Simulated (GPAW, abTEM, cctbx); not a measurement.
## (TiC)2(NbC)2: the scripts behind a bonding study

Short scripts, each with its output. The cell is a (TiC)2(NbC)2 superlattice along [001] of the rock-salt type, started at the mean lattice constant and relaxed freely, with no substrate.

### 1. Build the all-electron density and subtract free atoms

```text
cell
1.0
     3.122607500    0.000000000    0.000000000
     0.000000000    3.122607500    0.000000000
     0.000000000    0.000000000    8.822147650
Nb Ti C
2 2 4
Direct
0.500000000 0.000000000 0.367476450
0.000000000 0.500000000 0.632523550
0.500000000 0.000000000 0.880375720
0.000000000 0.500000000 0.119624280
0.000000000 0.500000000 0.877939910
0.500000000 0.000000000 0.122060090
0.000000000 0.500000000 0.371355320
0.500000000 0.000000000 0.628644680
```

```python
import numpy as np
from ase.io import read
from ase.units import Bohr
from gpaw import GPAW, PW, FermiDirac
from gpaw.calculator import GPAW as OldGPAW
from gpaw.mpi import serial_comm, world
from scipy.special import erfc
from scipy.spatial import cKDTree

atoms = read("cell.vasp")
atoms.calc = GPAW(mode=PW(550), xc="PBE", kpts={"size": (8, 8, 3), "gamma": True},
                 occupations=FermiDirac(0.1), maxiter=120, symmetry={"tolerance": 1e-5}, txt="scf.txt")
atoms.get_potential_energy()
rho = atoms.calc.get_all_electron_density(gridrefinement=2)
moments = atoms.get_magnetic_moments() if atoms.calc.get_number_of_spins() == 2 else np.zeros(len(atoms))
total = atoms.get_magnetic_moment() if moments.any() else 0.0
if world.rank == 0:
    free = OldGPAW(mode=PW(550), xc="PBE", txt=None, communicator=serial_comm)
    neutral = atoms.copy()
    neutral.set_initial_magnetic_moments(None)
    free.initialize(neutral)
    free.set_positions(neutral)
    drho = rho - free.get_all_electron_density(gridrefinement=2)
    # GPAW starts from confined atoms: exchange their smooth part for that of the datasets' free atoms
    h = np.stack(np.meshgrid(*[np.fft.fftfreq(n, 1 / n) for n in drho.shape], indexing="ij"), -1)
    gabs = np.linalg.norm(h @ atoms.cell.reciprocal(), axis=-1)
    tails = np.fft.fftn(free.get_pseudo_density(gridrefinement=2))
    g, form, v0 = np.linspace(0, gabs.max(), 1500), {}, 0
    for e in set(atoms.symbols):
        idx = atoms.symbols.search(e)
        d = free.setups[idx[0]].data
        r, w = d.rgd.r_g * Bohr, d.rgd.r_g**2 * d.rgd.dr_g
        j0 = np.sinc(2 * g[:, None] * r)
        smooth = sum(f * p**2 for f, p in zip(d.f_j, d.phit_jg)) + np.sqrt(4 * np.pi) * d.nct_g
        full = sum(f * p**2 for f, p in zip(d.f_j, d.phi_jg)) + np.sqrt(4 * np.pi) * d.nc_g
        phase = sum(np.exp(-2j * np.pi * h @ s) for s in atoms.get_scaled_positions()[idx])
        tails -= np.interp(gabs, g, j0 @ (smooth * w)) * phase * drho.size / atoms.get_volume()
        form[e] = j0 @ (full * w)
        v0 += 2 * np.pi / 3 * 14.3996 * (full * w * r**2).sum() * len(idx)  # V A^3
    tails *= 0.5 * erfc((gabs - 1.8) / 0.25)  # the tails differ at long wavelengths alone
    drho += np.fft.ifftn(tails).real  # crystal minus superposed spherical free atoms
    np.save("drho.npy", drho)
    dv = atoms.get_volume() / drho.size
    print("grid", drho.shape, " electrons %.3f" % (rho.sum() * dv), " moved by bonding %.3f e" % (abs(drho).sum() * dv / 2))
    pts = np.indices(drho.shape).reshape(3, -1).T / drho.shape @ atoms.cell
    shifts = (np.indices((3, 3, 3)).reshape(3, -1).T - 1) @ atoms.cell
    images = (atoms.positions[None] + shifts[:, None]).reshape(-1, 3)
    dist, idx = cKDTree(images).query(pts, k=4)
    out = drho.ravel()[dist[:, 0] > 0.5]
    print("deformation density beyond 0.5 A of the nuclei: max %.3f, min %.3f e/A^3" % (out.max(), out.min()))
    tie = dist < dist[:, :1] + 1e-4
    q = -np.bincount((idx % len(atoms))[tie], (drho.ravel()[:, None] / tie.sum(1, keepdims=True) * tie)[tie], len(atoms)) * dv
    print("atom        x       y       z   Voronoi charge  moment")
    for a, s, c, m in zip(atoms, atoms.get_scaled_positions(), q, moments):
        print("%-2s%-3d %7.4f %7.4f %7.4f %10.3f %10.2f" % (a.symbol, a.index + 1, *s, c, m))
    np.savez("free.npz", g=g, **form)
    print("mean inner potential of superposed free atoms %.3f V" % (v0 / atoms.get_volume()))
    print("total magnetic moment %.3f muB" % total)
```

```console
$ OMP_NUM_THREADS=1 mpirun -n 4 gpaw python run.py > gpaw.log
```

```text
grid (36, 36, 96)  electrons 150.000  moved by bonding 2.255 e
deformation density beyond 0.5 A of the nuclei: max 0.166, min -0.182 e/A^3
atom        x       y       z   Voronoi charge  moment
Nb1    0.5000  0.0000  0.3675      0.680       0.00
Nb2    0.0000  0.5000  0.6325      0.680       0.00
Ti3    0.5000  0.0000  0.8804      0.355       0.00
Ti4    0.0000  0.5000  0.1196      0.355       0.00
C 5    0.0000  0.5000  0.8779     -0.455       0.00
C 6    0.5000  0.0000  0.1221     -0.455       0.00
C 7    0.0000  0.5000  0.3714     -0.580       0.00
C 8    0.5000  0.0000  0.6286     -0.580       0.00
mean inner potential of superposed free atoms 26.860 V
total magnetic moment 0.000 muB
```

Time: 34 s on 4 cores of Arm Neoverse V1 (shared host), peak memory 0.87 GiB.

### 2. Fourier-transform the difference

```python
from cctbx import adptbx, crystal, miller, xray
from cctbx.eltbx import tiny_pse
import numpy as np

cs = crystal.symmetry(unit_cell=(3.1226, 3.1226, 8.8221, 90, 90, 90), space_group_symbol='Hall: P 4ab 2ab -1ab')  # P4/nmm
atoms = [  # label, site, U (iso, or U11 U22 U33 U12 U13 U23 in A^2), occupancy
    ("Nb1", (0.5, 0, 0.36748), 0.0000, 1),
    ("Ti1", (0.5, 0, 0.88038), 0.0000, 1),
    ("C1", (0, 0.5, 0.87794), 0.0000, 1),
    ("C2", (0, 0.5, 0.37136), 0.0000, 1),
]
xs = xray.structure(crystal_symmetry=cs)
for label, site, u, occ in atoms:
    u = adptbx.u_cif_as_u_star(cs.unit_cell(), u) if isinstance(u, tuple) else u
    xs.add_scatterer(xray.scatterer(label, site=site, u=u, occupancy=occ))
xs.scattering_type_registry(table="wk1995")
drho = np.load("drho.npy")
T = np.array([[1, 0, 0], [0, 1, 0], [0, 0, 1]])  # conventional axes in terms of the primitive ones
dF = np.fft.ifftn(drho) * 86.02192  # electrons a conventional cell, indexed by primitive hkl
ms = miller.build_set(cs, anomalous_flag=False, d_min=0.9).sort("resolution")
iam = ms.structure_factors_from_scatterers(xs, algorithm="direct").f_calc()
p1 = xs.expand_to_p1()
z = np.array([tiny_pse.table(sc.scattering_type).atomic_number() for sc in p1.scatterers()])
x = np.array(p1.sites_frac())
free = np.load("free.npz")
print("static structure factors of the conventional cell: F in electrons, V (Mott-Bethe) in volts")
print("   h  k  l      d  |F| table  |F| free   |F| DFT   change   |V| free  |V| DFT  change %")
for h, d, table in list(zip(ms.indices(), ms.d_spacings().data(), iam.data()))[:16]:
    df = dF[tuple(np.rint(np.linalg.solve(T, h)).astype(int))]
    phase = np.exp(2j * np.pi * x @ h)
    f = sum(np.interp(1 / d, free["g"], free[sc.scattering_type]) * p for sc, p in zip(p1.scatterers(), phase))
    fz = (z * phase).sum()
    c = 14.3996 * d * d / (np.pi * cs.unit_cell().volume())
    v0, v1 = abs(fz - f) * c, abs(fz - f - df) * c
    print("%4d%3d%3d %7.4f %9.3f %9.3f %9.3f %8.3f %9.3f %8.3f %8s" % (h + (d, abs(table), abs(f), abs(f + df), abs(f + df) - abs(f), v0, v1, "%.1f" % (100 * (v1 / v0 - 1)) if v0 > 0.02 else "-")))
```

```console
$ python run.py
```

```text
static structure factors of the conventional cell: F in electrons, V (Mott-Bethe) in volts
   h  k  l      d  |F| table  |F| free   |F| DFT   change   |V| free  |V| DFT  change %
   0  0  1  8.8221    22.502    22.419    22.259   -0.160     1.087    1.753     61.2
   0  0  2  4.4110     4.493     4.484     4.473   -0.011     0.400    0.412      2.8
   1  0  1  2.9436    26.625    26.663    26.362   -0.302     1.662    1.801      8.4
   0  0  3  2.9407    33.350    33.382    33.186   -0.196     2.513    2.603      3.6
   1  0  2  2.5486    82.512    82.353    80.670   -1.683     6.646    7.228      8.8
   1  1  0  2.2080   105.393   105.263   105.529    0.266    11.621   11.552     -0.6
   0  0  4  2.2055   103.915   103.787   104.024    0.236    11.474   11.413     -0.5
   1  1  1  2.1419    19.122    19.152    19.015   -0.137     0.863    0.896      3.9
   1  0  3  2.1408    14.051    14.091    14.064   -0.027     0.507    0.513      1.3
   1  1  2  1.9745     3.712     3.712     3.712   -0.001     0.241    0.241      0.1
   1  0  4  1.8015     6.961     6.962     6.928   -0.034     0.398    0.404      1.5
   1  1  3  1.7657    28.699    28.712    28.722    0.010     1.681    1.680     -0.1
   0  0  5  1.7644     6.634     6.659     6.929    0.270     0.254    0.299     17.6
   2  0  0  1.5613    88.548    88.598    88.494   -0.104     7.975    7.989      0.2
   1  1  4  1.5604    87.299    87.349    87.238   -0.111     7.876    7.891      0.2
   2  0  1  1.5374    17.452    17.489    17.574    0.085     0.654    0.643     -1.6
```

Time: 0.3 s on 1 core of Arm Neoverse V1 (shared host), peak memory 0.08 GiB.

### 3. Propagate a plane wave with and without the bonding term

```python
import abtem
import numpy as np
from ase.build import make_supercell
from ase.io import read

abtem.config.set({"dask.lazy": False, "fft": "fftw", "diagnostics.progress_bar": False})
M = [[0, 1, 0], [0, 0, 1], [1, 0, 0]]  # rows: x, y and beam direction in the primitive cell's axes
unit = make_supercell(read("cell.vasp"), M)
unit.set_cell(list(unit.cell.lengths()) + [90, 90, 90], scale_atoms=True)
unit.positions[:, 2] += 0.7807  # keeps atomic planes off the slice boundaries
unit.wrap()
slab = unit * (2, 2, 132)
print(slab.get_chemical_formula(), "| box %.2f x %.2f x %.2f A" % tuple(slab.cell.lengths()))

# change of the potential by bonding, from the DFT deformation density (Poisson's equation term by term)
drho = np.load("drho.npy")
prim = read("cell.vasp")
h = np.stack(np.meshgrid(*[np.fft.fftfreq(n, 1 / n) for n in drho.shape], indexing="ij"), -1).reshape(-1, 3).astype(int)
g2 = ((h @ prim.cell.reciprocal()) ** 2).sum(1)
keep = (g2 > 0) & (g2 < 2.5**2)
shape = (90, 253, 20)
vg = np.zeros(shape, complex)
hm = h[keep] @ np.array(M).T
move = np.exp(-2j * np.pi * hm[:, 2] * (0.7807 / unit.cell[2, 2] - 0.5 / shape[2]))  # the same shift, sampled at mid-points
vg[tuple(hm.T % np.array(shape)[:, None])] = -14.3996 / np.pi * (np.fft.fftn(drho).ravel() / drho.size)[keep] / g2[keep] * move
dV = np.fft.ifftn(vg).real * vg.size
dV = dV.reshape(90, 253, 2, 10).mean(3) * unit.cell[2, 2] / 2  # V A, projected in each slice
dV = np.tile(dV.transpose(2, 0, 1), (132, 2, 2))


def build(atoms):
    p = abtem.Potential(atoms, gpts=(180, 506), slice_thickness=[slab.cell[2, 2] / 264] * 264,
                        parametrization="lobato", projection="infinite", exit_planes=22).build()
    p.array[:] += BONDING * dV
    return p


sigmas = {'Nb': 0.073, 'Ti': 0.081, 'C': 0.096}  # r.m.s. displacement along each axis, A
u = np.array([sigmas[s] for s in slab.symbols])[:, None]
rng = np.random.default_rng(942)


def potentials():
    for _ in range(3):  # frozen phonons, one configuration at a time
        atoms = slab.copy()
        atoms.positions += u * rng.standard_normal((len(atoms), 3))
        atoms.wrap()
        yield build(atoms)


for label, BONDING in (("IAM", 0.0), ("DFT", 1.0)):
    print("=====", label)
    rng = np.random.default_rng(942)  # the same displacements for both
    potential = build(slab)
    print("grid", potential.gpts, "slices", potential.num_slices)
    thickness = potential.exit_thicknesses
    wave = abtem.PlaneWave(energy=300000)
    dp = np.mean([wave.multislice(p).diffraction_patterns(max_angle="valid").array for p in potentials()], axis=0)
    hkl = [(0, 0, 0), (0, 0, 1), (0, 0, 2), (0, 1, 0), (0, 1, 1), (0, 0, 3), (0, 1, 2)]
    nx, ny = dp.shape[-2:]
    print("intensity of each beam, fraction of the incident wave")
    print("  t (A)" + "".join("%9s" % " ".join(map(str, h)) for h in hkl) + "  diffuse    total")
    grid = np.zeros((nx, ny), bool)
    grid[nx // 2 % 2::2, ny // 2 % 2::2] = True
    for t, a in list(zip(thickness, dp))[1:]:
        idx = [np.rint(np.array(M) @ np.linalg.solve([[1, 0, 0], [0, 1, 0], [0, 0, 1]], h)).astype(int) for h in hkl]
        print("%7.1f" % t + "".join("%9.5f" % a[nx // 2 + i[0] * 2, ny // 2 + i[1] * 2] for i in idx) + "%9.4f%9.4f" % (a[~grid].sum(), a.sum()))
```

```console
$ python run.py
```

```text
C2112Nb1056Ti1056 | box 6.25 x 17.64 x 412.18 A
===== IAM
grid (180, 506) slices 264
intensity of each beam, fraction of the incident wave
  t (A)    0 0 0    0 0 1    0 0 2    0 1 0    0 1 1    0 0 3    0 1 2  diffuse    total
   34.3  0.72628  0.00061  0.00002  0.00001  0.00046  0.00037  0.01002   0.0222   0.9988
   68.7  0.59514  0.00523  0.00017  0.00003  0.00358  0.00401  0.01443   0.0554   0.9969
  103.0  0.47545  0.00874  0.00035  0.00005  0.00515  0.00839  0.03039   0.0761   0.9958
  137.4  0.46563  0.00612  0.00040  0.00016  0.00270  0.00540  0.03812   0.0955   0.9944
  171.7  0.34129  0.00298  0.00030  0.00011  0.00125  0.00334  0.03204   0.1067   0.9936
  206.1  0.20016  0.00643  0.00047  0.00014  0.00624  0.00732  0.05427   0.1275   0.9923
  240.4  0.12561  0.01471  0.00052  0.00014  0.00950  0.00845  0.08391   0.1410   0.9914
  274.8  0.11533  0.01110  0.00051  0.00036  0.00630  0.00320  0.08708   0.1504   0.9907
  309.1  0.14205  0.00464  0.00033  0.00027  0.00512  0.00162  0.06726   0.1602   0.9900
  343.5  0.18305  0.00612  0.00052  0.00039  0.00954  0.00406  0.05909   0.1703   0.9895
  377.8  0.21696  0.00812  0.00049  0.00036  0.01012  0.00343  0.06701   0.1770   0.9890
  412.2  0.24730  0.00425  0.00060  0.00029  0.00677  0.00516  0.07028   0.1849   0.9885
===== DFT
grid (180, 506) slices 264
intensity of each beam, fraction of the incident wave
  t (A)    0 0 0    0 0 1    0 0 2    0 1 0    0 1 1    0 0 3    0 1 2  diffuse    total
   34.3  0.72481  0.00020  0.00002  0.00001  0.00044  0.00042  0.01078   0.0223   0.9988
   68.7  0.60322  0.00634  0.00018  0.00004  0.00391  0.00393  0.01250   0.0556   0.9968
  103.0  0.49017  0.01537  0.00035  0.00006  0.00574  0.00818  0.02526   0.0767   0.9957
  137.4  0.49805  0.01477  0.00044  0.00019  0.00389  0.00605  0.02501   0.0965   0.9943
  171.7  0.37471  0.01044  0.00035  0.00012  0.00248  0.00326  0.02108   0.1091   0.9934
  206.1  0.24419  0.01461  0.00063  0.00015  0.01053  0.00613  0.04012   0.1313   0.9919
  240.4  0.17657  0.02717  0.00075  0.00018  0.01593  0.00684  0.06342   0.1454   0.9909
  274.8  0.18169  0.02402  0.00083  0.00041  0.01312  0.00242  0.05955   0.1548   0.9902
  309.1  0.21292  0.01218  0.00056  0.00035  0.01257  0.00009  0.04280   0.1647   0.9894
  343.5  0.23992  0.00709  0.00069  0.00044  0.01965  0.00093  0.04010   0.1743   0.9888
  377.8  0.25248  0.00654  0.00060  0.00032  0.02062  0.00219  0.04714   0.1818   0.9883
  412.2  0.28704  0.00402  0.00062  0.00026  0.01543  0.00784  0.04454   0.1908   0.9877
```

Time: 44 s.

### 4. Rock the beam across one reflection

```python
import abtem
import numpy as np
from ase.build import make_supercell
from ase.io import read

abtem.config.set({"dask.lazy": False, "fft": "fftw", "diagnostics.progress_bar": False})
M = [[0, 1, 0], [0, 0, 1], [1, 0, 0]]  # rows: x, y and beam direction in the primitive cell's axes
unit = make_supercell(read("cell.vasp"), M)
unit.set_cell(list(unit.cell.lengths()) + [90, 90, 90], scale_atoms=True)
unit.positions[:, 2] += 0.7807  # keeps atomic planes off the slice boundaries
unit.wrap()
slab = unit * (1, 1, 160)
print(slab.get_chemical_formula(), "| box %.2f x %.2f x %.2f A" % tuple(slab.cell.lengths()))

# change of the potential by bonding, from the DFT deformation density (Poisson's equation term by term)
drho = np.load("drho.npy")
prim = read("cell.vasp")
h = np.stack(np.meshgrid(*[np.fft.fftfreq(n, 1 / n) for n in drho.shape], indexing="ij"), -1).reshape(-1, 3).astype(int)
g2 = ((h @ prim.cell.reciprocal()) ** 2).sum(1)
keep = (g2 > 0) & (g2 < 2.5**2)
shape = (70, 197, 20)
vg = np.zeros(shape, complex)
hm = h[keep] @ np.array(M).T
move = np.exp(-2j * np.pi * hm[:, 2] * (0.7807 / unit.cell[2, 2] - 0.5 / shape[2]))  # the same shift, sampled at mid-points
vg[tuple(hm.T % np.array(shape)[:, None])] = -14.3996 / np.pi * (np.fft.fftn(drho).ravel() / drho.size)[keep] / g2[keep] * move
dV = np.fft.ifftn(vg).real * vg.size
dV = dV.reshape(70, 197, 2, 10).mean(3) * unit.cell[2, 2] / 2  # V A, projected in each slice
dV = np.tile(dV.transpose(2, 0, 1), (160, 1, 1))


def build(atoms):
    p = abtem.Potential(atoms, gpts=(70, 197), slice_thickness=[slab.cell[2, 2] / 320] * 320,
                        parametrization="lobato", projection="infinite", exit_planes=80).build()
    p.array[:] += BONDING * dV
    return p


def potentials():
    yield build(slab)  # atoms at rest


for label, BONDING in (("IAM", 0.0), ("DFT", 1.0)):
    print("=====", label)
    potential = build(slab)
    print("grid", potential.gpts, "slices", potential.num_slices)
    thickness = potential.exit_thicknesses
    h = np.array(M) @ np.linalg.solve(np.array([[1, 0, 0], [0, 1, 0], [0, 0, 1]]), [0, 1, 1])
    ix, iy = round(h[0]) * 1, round(h[1]) * 1
    gxy = h[:2] / unit.cell.lengths()[:2]
    along = gxy / np.hypot(*gxy)
    across = np.array([-along[1], along[0]])
    bragg = 500 * abtem.PlaneWave(energy=300000).wavelength * np.hypot(*gxy)
    print("Bragg angle %.3f mrad; beam tilted 37 mrad off the zone axis across the row" % bragg)
    print("dark-field intensity of 0 1 1 against tilt along the row, in Bragg angles")
    print("  t (A)" + "".join("%8.2f" % s for s in [0.2, 0.4, 0.6, 0.8, 1.0, 1.2, 1.4, 1.6, 1.8, 2.0, 2.2, 2.4, 2.6]))
    rows = []
    row = [(n * ix, n * iy) for n in range(-8, 9)]
    for s in [0.2, 0.4, 0.6, 0.8, 1.0, 1.2, 1.4, 1.6, 1.8, 2.0, 2.2, 2.4, 2.6]:
        tilt = -s * bragg * along + 37 * across
        dp = abtem.PlaneWave(energy=300000, tilt=tuple(tilt)).multislice(potential).diffraction_patterns(max_angle="valid").array
        rows.append(dp[:, dp.shape[1] // 2 + ix, dp.shape[2] // 2 + iy])
        if s == 1.0:
            cx, cy = dp.shape[1] // 2, dp.shape[2] // 2
            share = sum(dp[:, cx + i, cy + j] for i, j in row if abs(i) < cx and abs(j) < cy) / dp.sum(axis=(1, 2))
            total = dp.sum(axis=(1, 2))
    for t, a in list(zip(thickness, np.array(rows).T))[1:]:
        print("%7.1f" % t + "".join("%8.4f" % v for v in a))
    print("at the Bragg tilt, share in the row:", share[1:].round(3).tolist(), "total:", total[1:].round(3).tolist())
```

```console
$ python run.py
```

```text
C640Nb320Ti320 | box 3.12 x 8.82 x 499.62 A
===== IAM
grid (70, 197) slices 320
Bragg angle 3.344 mrad; beam tilted 37 mrad off the zone axis across the row
dark-field intensity of 0 1 1 against tilt along the row, in Bragg angles
  t (A)    0.20    0.40    0.60    0.80    1.00    1.20    1.40    1.60    1.80    2.00    2.20    2.40    2.60
  124.9  0.0051  0.0048  0.0046  0.0046  0.0047  0.0049  0.0052  0.0054  0.0057  0.0060  0.0062  0.0065  0.0067
  249.8  0.0106  0.0094  0.0093  0.0093  0.0084  0.0081  0.0090  0.0108  0.0127  0.0150  0.0165  0.0169  0.0161
  374.7  0.0069  0.0101  0.0196  0.0258  0.0241  0.0162  0.0093  0.0081  0.0105  0.0134  0.0188  0.0273  0.0351
  499.6  0.0015  0.0071  0.0238  0.0338  0.0368  0.0281  0.0065  0.0013  0.0078  0.0153  0.0287  0.0423  0.0387
at the Bragg tilt, share in the row: [0.503000020980835, 0.26899999380111694, 0.27000001072883606, 0.289000004529953] total: [0.9980000257492065, 0.996999979019165, 0.9940000176429749, 0.9919999837875366]
===== DFT
grid (70, 197) slices 320
Bragg angle 3.344 mrad; beam tilted 37 mrad off the zone axis across the row
dark-field intensity of 0 1 1 against tilt along the row, in Bragg angles
  t (A)    0.20    0.40    0.60    0.80    1.00    1.20    1.40    1.60    1.80    2.00    2.20    2.40    2.60
  124.9  0.0063  0.0059  0.0056  0.0055  0.0055  0.0057  0.0059  0.0062  0.0066  0.0069  0.0073  0.0077  0.0081
  249.8  0.0129  0.0121  0.0123  0.0119  0.0103  0.0090  0.0090  0.0102  0.0120  0.0144  0.0159  0.0161  0.0154
  374.7  0.0074  0.0125  0.0268  0.0362  0.0319  0.0196  0.0092  0.0052  0.0073  0.0112  0.0174  0.0266  0.0354
  499.6  0.0013  0.0093  0.0298  0.0439  0.0434  0.0321  0.0096  0.0001  0.0049  0.0129  0.0287  0.0467  0.0462
at the Bragg tilt, share in the row: [0.4740000069141388, 0.28700000047683716, 0.3070000112056732, 0.3059999942779541] total: [0.9980000257492065, 0.996999979019165, 0.9940000176429749, 0.9919999837875366]
```

Time: 27 s.

[Outputs are excerpts: Python notices, other lines and further rows are left out; steps that failed or that the build refused (PBEsol, TPSS) are not shown.]

[Logs are printed without paths, hosts, clocks, repeated set-up lines and the standing remarks that a program may print on its own settings, such as how far it seeks lower states.]
